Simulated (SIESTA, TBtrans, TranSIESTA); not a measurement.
# Green-function transport: 11 atomic layers of GaAs(001), As-terminated, between Au(100) leads (relaxed at zero bias, lead layers held), part 3 of 4

A study of how the conductance of 11 atomic layers of GaAs(001), As-terminated, between Au(100) leads (relaxed at zero bias, lead layers held) changes with the level of theory. The current runs along the third cell vector; the first and last atoms are layers of the leads.

SIESTA 5.4.2, TranSIESTA 5.4.2 and TBtrans 5.4.2; PBE, numerical atomic orbitals (DZP), PseudoDojo norm-conserving files converted to PSML; other levels are named step by step (the session's first sound run).

So far, conductance (G₀): step 5 (T(E) at 0 V) 0.0807. Also open channels of the lead: step 5 1.92.

**6. Self-consistent junction, 0 V, case periodic cell**

This step: PBE, numerical atomic orbitals (DZP), PseudoDojo norm-conserving files converted to PSML; periodic run of the junction (SIESTA 5.4.2).

Changed here: periodic cell. A periodic run needs no contour and no self-energies in its cycle; at zero bias it agrees with the open one where the leads screen well.

File DEV.fdf:

```
SystemLabel DEV
NumberOfAtoms 37
NumberOfSpecies 3
%block ChemicalSpeciesLabel
  1 79 Au
  2 33 As
  3 31 Ga
%endblock ChemicalSpeciesLabel
LatticeConstant 1.0 Ang
%block LatticeVectors
  4.170000 0.000000 0.000000
  0.000000 4.170000 0.000000
  0.000000 0.000000 42.269682
%endblock LatticeVectors
AtomicCoordinatesFormat Ang
%block AtomicCoordinatesAndAtomicSpecies
  0.000000 0.000000 1.042500 1
  2.085000 2.085000 1.042500 1
  2.085000 0.000000 3.127500 1
  0.000000 2.085000 3.127500 1
  0.000000 0.000000 5.212500 1
  2.085000 2.085000 5.212500 1
  2.085000 0.000000 7.297500 1
  0.000000 2.085000 7.297500 1
  -0.000000 0.000000 9.322296 1
  2.085000 2.085000 9.304082 1
  2.085000 -0.000000 11.221035 1
  -0.000000 2.085000 11.519922 1
  -0.000000 -0.000000 13.113663 2
  2.085000 -0.000000 14.542630 3
  2.085000 2.085000 15.921531 2
  0.000000 2.085000 17.316483 3
  -0.000000 0.000000 18.701368 2
  2.085000 0.000000 20.092372 3
  2.085000 2.085000 21.483587 2
  0.000000 2.085000 22.868676 3
  -0.000000 -0.000000 24.263116 2
  2.085000 -0.000000 25.640522 3
  2.085000 2.085000 27.071233 2
  2.085000 0.000000 28.964479 1
  0.000000 2.085000 28.667036 1
  -0.000000 -0.000000 30.891101 1
  2.085000 2.085000 30.873408 1
  2.085000 -0.000000 32.922277 1
  0.000000 2.085000 32.927104 1
  0.000000 0.000000 34.972182 1
  2.085000 2.085000 34.972182 1
  2.085000 0.000000 37.057182 1
  0.000000 2.085000 37.057182 1
  0.000000 0.000000 39.142182 1
  2.085000 2.085000 39.142182 1
  2.085000 0.000000 41.227182 1
  0.000000 2.085000 41.227182 1
%endblock AtomicCoordinatesAndAtomicSpecies
XC.Functional GGA
XC.Authors PBE
PAO.BasisSize DZP
PAO.EnergyShift 0.01 Ry
PAO.SplitNorm 0.15
Mesh.Cutoff 300 Ry
ElectronicTemperature 300 K
Spin non-polarized
MaxSCFIterations 200
SCF.MustConverge true
SCF.DM.Tolerance 0.0001
SCF.H.Tolerance 0.001 eV
SCF.Mixer.Method Pulay
SCF.Mixer.Weight 0.05
SCF.Mixer.History 10
WriteMullikenPop 1
%block kgrid.MonkhorstPack
  6 0 0 0.0
  0 6 0 0.0
  0 0 2 0.0
%endblock kgrid.MonkhorstPack
%block TS.Elecs
  Left
  Right
%endblock TS.Elecs
%block TS.Elec.Left
  HS ELEC.TSHS
  DM-init bulk
  chemical-potential Left
  semi-inf-direction -A3
  electrode-position 1
  bulk true
  Eta 0.0001 eV
  Out-of-core true
  tbt.Out-of-core false
%endblock TS.Elec.Left
%block TS.Elec.Right
  HS ELEC.TSHS
  DM-init bulk
  chemical-potential Right
  semi-inf-direction +A3
  electrode-position end -1
  bulk true
  Eta 0.0001 eV
  Out-of-core true
  tbt.Out-of-core false
%endblock TS.Elec.Right
%block TS.ChemPots
  Left
  Right
%endblock TS.ChemPots
%block TS.ChemPot.Left
  mu V/2
  contour.eq
    begin
      C-Left
      T-Left
    end
%endblock TS.ChemPot.Left
%block TS.Contour.C-Left
  part circle
  from -130.0 eV + V/2 to -10 kT + V/2
  points 40
  method g-legendre
%endblock TS.Contour.C-Left
%block TS.Contour.T-Left
  part tail
  from prev to inf
  points 10
  method g-fermi
%endblock TS.Contour.T-Left
%block TS.ChemPot.Right
  mu -V/2
  contour.eq
    begin
      C-Right
      T-Right
    end
%endblock TS.ChemPot.Right
%block TS.Contour.C-Right
  part circle
  from -130.0 eV - V/2 to -10 kT - V/2
  points 40
  method g-legendre
%endblock TS.Contour.C-Right
%block TS.Contour.T-Right
  part tail
  from prev to inf
  points 10
  method g-fermi
%endblock TS.Contour.T-Right
TS.Elecs.Neglect.Principal true
TS.Contours.Eq.Pole 2.5 eV
%block TS.Contours.nEq
  neq
%endblock TS.Contours.nEq
%block TS.Contour.nEq.neq
  part line
  from -|V|/2 - 5 kT to |V|/2 + 5 kT
  delta 0.02 eV
  method mid-rule
%endblock TS.Contour.nEq.neq
Diag.ParallelOverK true
SaveElectrostaticPotential true
DM.UseSaveDM true
SolutionMethod diagon
TS.HS.Save true
```

The run is started by

```bash
$ OMP_NUM_THREADS=1 mpirun -n 8 siesta DEV.fdf > periodic.scf0.out
```

What it wrote:

```text
[...]
initatomlists: Number of atoms, orbitals, and projectors:     37   692   848
siesta: k-grid: Number of k-points = 46
Attempting to read DM from file... Failed...
InitMesh: MESH = 48 x 48 x 450 = 1036800
[...]
iscf     Eharris(eV)        E_KS(eV)     FreeEng(eV)     dDmax    Ef(eV) dHmax(eV)
[...]
scf:   27  -132530.058857  -132530.058857  -132530.087051  0.000052 -2.303484  0.004039
   scf:   28  -132530.058856  -132530.058857  -132530.087053  0.000206 -2.303659  0.002218
   scf:   29  -132530.058856  -132530.058856  -132530.087053  0.000060 -2.303702  0.001183
   scf:   30  -132530.058856  -132530.058856  -132530.087053  0.000037 -2.303720  0.000757
[...]
SCF Convergence by DM+H criterion
max |DM_out - DM_in|         :     0.0000365699
max |H_out - H_in|      (eV) :     0.0007568015
SCF cycle converged after 30 iterations
siesta:         Total = -132530.058856
siesta:         Fermi =      -2.303720
Job completed
```

Elapsed: 4.3 min, on 8 MPI ranks of Arm Neoverse V2, shared host; peak memory 2.5 GiB.

Counted from each run's Fermi level, the end layer's on-site energies lie 0.021 eV from those of the bulk electrode, a small step on average.

**7. Transmission at zero bias, case periodic cell**

This step: PBE, numerical atomic orbitals (DZP), PseudoDojo norm-conserving files converted to PSML; Hamiltonian of the periodic cell between leads' self-energies (TBtrans 5.4.2).

File TBT.fdf:

```
TS.Voltage 0 eV
TBT.HS DEV.TSHS
%block TBT.k
  12 0 0 0.0
  0 12 0 0.0
  0 0 1 0.0
%endblock TBT.k
%block TBT.Contour.line
  from -0.62 eV to 0.62 eV
  delta 0.04 eV
  method mid-rule
%endblock TBT.Contour.line
TBT.T.Bulk true
TBT.DOS.Gf true
TBT.T.Eig 0
TBT.Elecs.Eta 0.0001 eV
%include DEV.fdf
```

The run is started by

```bash
$ OMP_NUM_THREADS=1 mpirun -n 8 tbtrans TBT.fdf > periodic.tbt0.out
```

What it wrote:

```text
[set-up: chosen lines alone; mixer, timer, moment and ruler lines and repeats of a warning are left out throughout]
                           *  WELCOME TO TBtrans  *
reinit: Reading from file TBT.fdf
reinit: System Label: DEV
tbt: Number of transport k-points = 74
tbt: Electronic temperature (reference)             =  300.0000 K
tbt: No applied bias
tbt:           >> Electrodes <<
tbt: >> Left
tbt:   Chemical shift                               =    0.000000 eV
tbt:   Electronic temperature                       =  300.000000 K
[...]
tbt:   Electronic temperature                       =  300.000000 K
tbt:   Electrode self-energy imaginary Eta          =  0.1000E-03 eV
ts:              >> TBtrans contour <<
 Left principal cell is perfect!
 Right principal cell is perfect!
Region (21): [A]-device
  [ 9 -- 29 ]
  [ 1 -- 8 ]
  [ 9 -- 14 ]
  [ 30 -- 37 ]
  [ 23 -- 29 ]
Region (4): [TRI] device region
tbt: [memory] sum of electrode and sparse: 12.457 MB
tbt: Estimated file size of DEV.TBT.nc: 6.091 MB
[...]
Currents (ensure entire Fermi function window):
Left -> Right, V [V] / I [A]:  0.00000     V /  0.00000     A
Left -> Right, V [V] / P [W]:  0.00000     V /  0.00000     W
```

It took 1.8 min on 8 MPI ranks; peak memory 0.44 GiB.

One spin. Transmission against energy, zero at the Fermi level:

energy (eV), transmission and a bar from the least value:
```
   -0.600      0.038 
   -0.560      0.040 #
   -0.520      0.042 #
   -0.480      0.043 #
   -0.440      0.044 ##
   -0.400      0.047 ###
   -0.360      0.054 #####
   -0.320      0.058 ######
   -0.280      0.061 #######
   -0.240      0.076 ###########
   -0.200      0.073 ##########
   -0.160      0.071 ##########
   -0.120      0.071 ##########
   -0.080      0.077 ###########
   -0.040      0.091 ###############
    0.000      0.075 ###########
    0.040      0.077 ###########
    0.080      0.081 ############
    0.120      0.081 ############
    0.160      0.085 ##############
    0.200      0.093 ################
    0.240      0.114 ######################
    0.280      0.110 ####################
    0.320      0.111 #####################
    0.360      0.119 #######################
    0.400      0.115 ######################
    0.440      0.143 ##############################
    0.480      0.116 ######################
    0.520      0.115 ######################
    0.560      0.116 ######################
    0.600      0.119 #######################
```

The conductance is 0.0797 G0, 1.2 % under that of the case PBE, DZP. Per area that is a resistance of 0.0282 Ω µm².

**8. The junction at zero bias, case basis SZP, periodic cell**

This step: PBE, numerical atomic orbitals (SZP), PseudoDojo norm-conserving files converted to PSML; periodic run of the junction (SIESTA 5.4.2).

Changed here: basis SZP, periodic cell. A smaller basis is cheaper as a rule and a larger one more complete; the conductance shows what that is worth. The electrode was run again at this level first.

DEV.fdf, as its differences from that of step 6:

```diff
@@ -56,3 +56,3 @@
 XC.Authors PBE
-PAO.BasisSize DZP
+PAO.BasisSize SZP
 PAO.EnergyShift 0.01 Ry
```

The run is started by

```bash
$ OMP_NUM_THREADS=1 mpirun -n 8 siesta DEV.fdf > szp.scf0.out
```

What it wrote:

```text
[...]
initatomlists: Number of atoms, orbitals, and projectors:     37   492   848
siesta: k-grid: Number of k-points = 46
Attempting to read DM from file... Failed...
InitMesh: MESH = 48 x 48 x 450 = 1036800
[...]
iscf     Eharris(eV)        E_KS(eV)     FreeEng(eV)     dDmax    Ef(eV) dHmax(eV)
[...]
scf:   26  -132515.832559  -132515.832562  -132515.860821  0.000034 -2.299262  0.001521
   scf:   27  -132515.832562  -132515.832562  -132515.860821  0.000012 -2.299291  0.001425
   scf:   28  -132515.832560  -132515.832561  -132515.860822  0.000041 -2.299359  0.001125
   scf:   29  -132515.832560  -132515.832561  -132515.860822  0.000026 -2.299390  0.000771
[...]
SCF Convergence by DM+H criterion
max |DM_out - DM_in|         :     0.0000262873
max |H_out - H_in|      (eV) :     0.0007708643
SCF cycle converged after 29 iterations
siesta:         Total = -132515.832561
siesta:         Fermi =      -2.299390
Job completed
```

It took 1.7 min on 8 MPI ranks; peak memory 2.1 GiB.

Counted from each run's Fermi level, the end layer's on-site energies lie 0.024 eV from those of the bulk electrode, a small step on average. The largest force on an atom between the electrode layers is 0.57 eV/Å.

**9. Transmission at zero bias, case basis SZP, periodic cell**

This step: PBE, numerical atomic orbitals (SZP), PseudoDojo norm-conserving files converted to PSML; Hamiltonian of the periodic cell between leads' self-energies (TBtrans 5.4.2).

TBT.fdf is that of step 7.

The run is started by

```bash
$ OMP_NUM_THREADS=1 mpirun -n 8 tbtrans TBT.fdf > szp.tbt0.out
```

What it wrote:

```text
[set-up: chosen lines alone; mixer, timer, moment and ruler lines and repeats of a warning are left out throughout]
                           *  WELCOME TO TBtrans  *
reinit: Reading from file TBT.fdf
reinit: System Label: DEV
tbt: Number of transport k-points = 74
tbt: Electronic temperature (reference)             =  300.0000 K
tbt: No applied bias
tbt:           >> Electrodes <<
tbt: >> Left
tbt:   Chemical shift                               =    0.000000 eV
tbt:   Electronic temperature                       =  300.000000 K
[...]
tbt:   Electronic temperature                       =  300.000000 K
tbt:   Electrode self-energy imaginary Eta          =  0.1000E-03 eV
ts:              >> TBtrans contour <<
 Left principal cell is perfect!
 Right principal cell is perfect!
Region (21): [A]-device
  [ 9 -- 29 ]
  [ 1 -- 8 ]
  [ 9 -- 14 ]
  [ 30 -- 37 ]
  [ 23 -- 29 ]
Region (4): [TRI] device region
tbt: [memory] sum of electrode and sparse: 7.878 MB
tbt: Estimated file size of DEV.TBT.nc: 4.340 MB
[...]
Currents (ensure entire Fermi function window):
Left -> Right, V [V] / I [A]:  0.00000     V /  0.00000     A
Left -> Right, V [V] / P [W]:  0.00000     V /  0.00000     W
```

The job ended after 37 s (8 MPI ranks; peak memory 0.37 GiB).

One spin. The transmission by energy, zero at the Fermi level:

energy (eV), transmission and a bar from the least value:
```
   -0.600      0.038 
   -0.560      0.040 #
   -0.480      0.041 #
   -0.440      0.043 ##
   -0.360      0.051 #####
   -0.320      0.053 #####
   -0.240      0.072 #############
   -0.200      0.065 ##########
   -0.160      0.063 #########
   -0.080      0.075 ##############
   -0.040      0.073 #############
    0.000      0.059 ########
    0.040      0.085 #################
    0.080      0.063 #########
    0.160      0.067 ###########
    0.200      0.076 ##############
    0.240      0.085 #################
    0.320      0.092 ####################
    0.360      0.105 #########################
    0.440      0.119 ##############################
    0.480      0.110 ###########################
    0.560      0.109 ##########################
    0.600      0.110 ###########################
```

The conductance is 0.0696 G0, 14 % under that of the case PBE, DZP. That is a thermal mean; T at the Fermi level itself gives 0.0591 G0, and T(E) is not smooth near it. Per area that is a resistance of 0.0322 Ω µm².

**10. The junction at zero bias, case functional LDA, periodic cell**

This step: LDA, numerical atomic orbitals (DZP), PseudoDojo norm-conserving files converted to PSML; periodic run of the junction (SIESTA 5.4.2).

Changed here: functional LDA, periodic cell. The functional moves the levels of the channel against the Fermi level. The electrode was run again at this level first.

DEV.fdf, as its differences from that of step 8:

```diff
@@ -54,5 +54,5 @@
 %endblock AtomicCoordinatesAndAtomicSpecies
-XC.Functional GGA
-XC.Authors PBE
-PAO.BasisSize SZP
+XC.Functional LDA
+XC.Authors PW92
+PAO.BasisSize DZP
 PAO.EnergyShift 0.01 Ry
```

The run is started by

```bash
$ OMP_NUM_THREADS=1 mpirun -n 8 siesta DEV.fdf > lda.scf0.out
```

What it wrote:

```text
[...]
initatomlists: Number of atoms, orbitals, and projectors:     37   692   848
siesta: k-grid: Number of k-points = 46
Attempting to read DM from file... Failed...
InitMesh: MESH = 48 x 48 x 450 = 1036800
[...]
iscf     Eharris(eV)        E_KS(eV)     FreeEng(eV)     dDmax    Ef(eV) dHmax(eV)
[...]
scf:   26  -132040.768313  -132040.768312  -132040.796788  0.000035 -2.679829  0.003240
   scf:   27  -132040.768313  -132040.768313  -132040.796788  0.000046 -2.679921  0.001833
   scf:   28  -132040.768313  -132040.768313  -132040.796788  0.000029 -2.679955  0.001362
   scf:   29  -132040.768313  -132040.768313  -132040.796789  0.000023 -2.679956  0.000912
[...]
SCF Convergence by DM+H criterion
max |DM_out - DM_in|         :     0.0000229672
max |H_out - H_in|      (eV) :     0.0009116968
SCF cycle converged after 29 iterations
siesta:         Total = -132040.768313
siesta:         Fermi =      -2.679956
Job completed
```

It took 4.1 min on 8 MPI ranks; peak memory 2.5 GiB.

Counted from each run's Fermi level, the end layer's on-site energies lie 0.021 eV from those of the bulk electrode, a small step on average. The largest force on an atom between the electrode layers is 0.39 eV/Å.

**11. T(E) at 0 V, case functional LDA, periodic cell**

This step: LDA, numerical atomic orbitals (DZP), PseudoDojo norm-conserving files converted to PSML; Hamiltonian of the periodic cell between leads' self-energies (TBtrans 5.4.2).

TBT.fdf is that of step 9.

The run is started by

```bash
$ OMP_NUM_THREADS=1 mpirun -n 8 tbtrans TBT.fdf > lda.tbt0.out
```

What it wrote:

```text
[set-up: chosen lines alone; mixer, timer, moment and ruler lines and repeats of a warning are left out throughout]
                           *  WELCOME TO TBtrans  *
reinit: Reading from file TBT.fdf
reinit: System Label: DEV
tbt: Number of transport k-points = 74
tbt: Electronic temperature (reference)             =  300.0000 K
tbt: No applied bias
tbt:           >> Electrodes <<
tbt: >> Left
tbt:   Chemical shift                               =    0.000000 eV
tbt:   Electronic temperature                       =  300.000000 K
[...]
tbt:   Chemical shift                               =    0.000000 eV
tbt:   Electronic temperature                       =  300.000000 K
tbt:   Electrode self-energy imaginary Eta          =  0.1000E-03 eV
ts:              >> TBtrans contour <<
 Left principal cell is perfect!
 Right principal cell is perfect!
Region (21): [A]-device
  [ 9 -- 29 ]
  [ 1 -- 8 ]
  [ 9 -- 14 ]
  [ 30 -- 37 ]
Region (5): [TRI] device region
tbt: [memory] sum of electrode and sparse: 12.382 MB
tbt: Estimated file size of DEV.TBT.nc: 6.091 MB
[...]
Currents (ensure entire Fermi function window):
Left -> Right, V [V] / I [A]:  0.00000     V /  0.00000     A
Left -> Right, V [V] / P [W]:  0.00000     V /  0.00000     W
```

Wall time 1.8 min (8 MPI ranks); peak memory 0.44 GiB.

One spin. The transmission by energy, zero at the Fermi level:

```tsv
energy (eV)	transmission
-0.600	0.0459
-0.560	0.0459
-0.520	0.0487
-0.480	0.0511
-0.440	0.0523
-0.400	0.0552
-0.360	0.0624
-0.320	0.0692
-0.280	0.0731
-0.240	0.0766
-0.200	0.0860
-0.160	0.0850
-0.120	0.0868
-0.080	0.0913
-0.040	0.104
0.000	0.110
0.040	0.0975
0.080	0.129
0.120	0.112
0.160	0.116
0.200	0.121
0.240	0.177
0.280	0.133
0.320	0.129
0.360	0.170
0.400	0.128
0.440	0.130
0.480	0.129
0.520	0.130
0.560	0.134
0.600	0.139
```

The conductance is 0.105 G0, 30 % over that of the case PBE, DZP. Per area that is a resistance of 0.0214 Ω µm², or 20.2 fΩ m² once the contact resistance of the lead's 1.908 channels (thermal mean) is taken off.

[end of part 3 of 4]

[Logs are printed without paths, hosts, clocks, repeated set-up lines and the standing remarks that a program may print on its own settings, such as how far it seeks lower states.]

[Hosts, paths, dates, database ids (printed as entryN), source tags and the programs' standing remarks are cut or masked in the printed files.]

[The hand estimate by Mott's formula is printed only where it lies within 25 % of the full integral.]
